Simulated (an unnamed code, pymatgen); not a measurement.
# KLiBrF, a series: F on site 3 exchanged with Br on site 1

Space group P4/nmm (no. 129, origin choice 1), a = 4.3046 Å, c = 9.4098 Å.

```
site  atom    x    y       z
  2c    Br  1/2    0  0.3330
  2c     K  1/2    0  0.7062
  2a     F  1/2  1/2       0
  2c    Li    0  1/2  0.9522
```

A made-up structure: cell and coordinates come from a PBE relaxation of a made-up starting structure.

Simulated with pymatgen: kinematic powder X-ray diffraction, neutral independent atoms without anomalous dispersion, Lorentz-polarisation factor of an unpolarised beam without monochromator; no thermal factor.

Radiation: Ag Kα (mean) X-rays, λ = 0.560885 Å; lines of intensity 0.1 or more. Sites are counted in the order of the table. The series: F on site 3 exchanged with Br on site 1. At x = 0.5 the mixed sites hold 0.5 Br, 0.5 F (multiplicity 2); 0.5 F, 0.5 Br (multiplicity 2), and the other members scale with x.

Line positions don't change along the series; relative intensities do.

```csv
2θ (°),hkl,x = 0,0.08,0.1,0.5
3.42,001,36.3,19.3,15.4,18.4
6.83,002,33.0,25.4,23.1,0.3
8.22,101,33.4,26.3,24.1,0.9
10.13,102,40.9,35.2,33.0,6.0
10.26,003,85.6,89.4,88.2,69.0
10.57,110,100.0,86.3,80.9,14.9
11.11,111,68.4,76.8,77.2,83.5
12.60,112,90.8,100.0,100.0,100.0
12.70,103,10.2,10.7,10.6,8.3
13.69,004,<0.1,<0.1,0.2,3.7
14.75,113,64.2,53.6,49.8,6.0
14.97,200,72.3,75.5,74.5,58.3
15.36,201,4.9,2.7,2.2,1.9
15.62,104,10.2,8.5,7.9,0.9
16.48,202,13.9,10.6,9.5,<0.1
17.10,211,11.7,9.4,8.6,0.5
17.14,005,4.3,3.5,3.2,0.2
17.33,114,7.0,8.3,8.4,11.2
18.11,212,18.2,15.7,14.7,2.6
18.18,203,67.8,70.8,69.9,54.7
18.72,105,19.2,17.7,16.9,5.9
19.68,213,5.4,5.6,5.6,4.4
20.18,115,26.4,29.1,29.1,29.0
20.34,204,<0.1,<0.1,<0.1,4.4
20.60,006,6.9,7.2,7.1,5.6
21.24,220,24.9,26.0,25.7,20.1
21.52,221,2.1,1.2,1.0,0.8
21.70,214,8.7,7.3,6.8,0.8
21.94,106,3.9,4.0,4.0,3.2
22.33,222,5.9,4.4,4.0,<0.1
22.81,301,2.8,2.2,2.1,0.1
22.83,205,7.6,6.0,5.5,0.2
23.21,116,8.8,6.6,5.9,<0.1
23.58,302,4.4,3.7,3.5,0.6
23.64,223,29.6,30.9,30.5,23.8
23.78,310,20.8,17.7,16.5,2.5
24.03,311,13.0,14.8,14.9,16.9
24.06,215,18.1,16.6,15.8,5.3
24.08,007,<0.1,<0.1,0.1,1.1
24.77,312,21.7,24.1,24.2,25.2
24.82,303,1.2,1.3,1.3,1.0
```

Among lines that reach an intensity of 2 and stay in both lists, at x = 0.5 114 rises most in proportion (7.0 to 11.2) and 002 falls most (33.0 to 0.3). Each list is scaled to its own strongest line, so a change of that line moves all others; ratios of lines are what counts.

The contrast between F and Br is 26 electrons for X-rays and 1.14 fm for neutrons (5.654 and 6.795 fm).

Q: Read x from I(114) = 9.12, I(002) = 13.30.

The ratio I(114)/I(002) runs 0.211 at 0, 0.325 at 0.08, 0.364 at 0.1, 32.882 at 0.5. The sample's 0.686 interpolates to 0.156 on a logarithmic scale of the ratio; the value used was 0.2, and the gap shows how far the curve bends between the points.

The same ends with neutrons of λ = 2.52 Å (isotropic B of 0.23 Å² (Br), 0.32 Å² (K), 0.37 Å² (F) and 0.45 Å² (Li)), 2θ from 0° to 120°, the lines of either list (24 at most); a dash means under 0.1:

```csv
2θ (°),hkl,x = 0,0.5
15.39,001,0.5,0.1
31.07,002,2.5,1.0
37.55,101,3.8,1.9
46.75,102,19.8,15.4
47.37,003,37.2,35.7
48.91,110,3.1,1.1
51.58,111,92.4,93.1
59.08,112,100.0,100.0
59.61,103,0.5,0.5
64.77,004,1.2,1.9
70.46,113,3.0,0.9
71.67,200,40.4,38.7
73.82,201,0.1,-
75.23,104,0.3,-
80.15,202,2.1,0.8
83.84,211,2.2,1.1
84.06,005,0.2,-
85.21,114,20.9,21.6
90.01,212,15.8,12.1
90.47,203,60.1,57.6
93.89,105,21.4,18.1
100.34,213,0.6,0.5
103.84,115,46.4,46.6
105.02,204,2.9,4.6
```

Measured cost of this study's runs, whether or not they are used above (KLiBrF), all on 4 threads of AMD EPYC 7B13 (Zen 3), shared host:

| program | run | level | atoms | k-mesh | cutoff | runs | wall time |
| --- | --- | --- | --- | --- | --- | --- | --- |
| pymatgen | X-ray powder pattern | – | – | – | – | 5 | 1.4 to 1.7 s each |
| pymatgen | neutron powder pattern | – | – | – | – | 2 | 1.4 to 1.5 s each |
| unnamed code | cell relaxation | PBE | 8 | 6×6×3 | 420 eV | 1 | 16 s |

[Logs are printed without paths, hosts, clocks, repeated set-up lines and the standing remarks that a program may print on its own settings, such as how far it seeks lower states.]

[A formula made up here can match a known compound.]
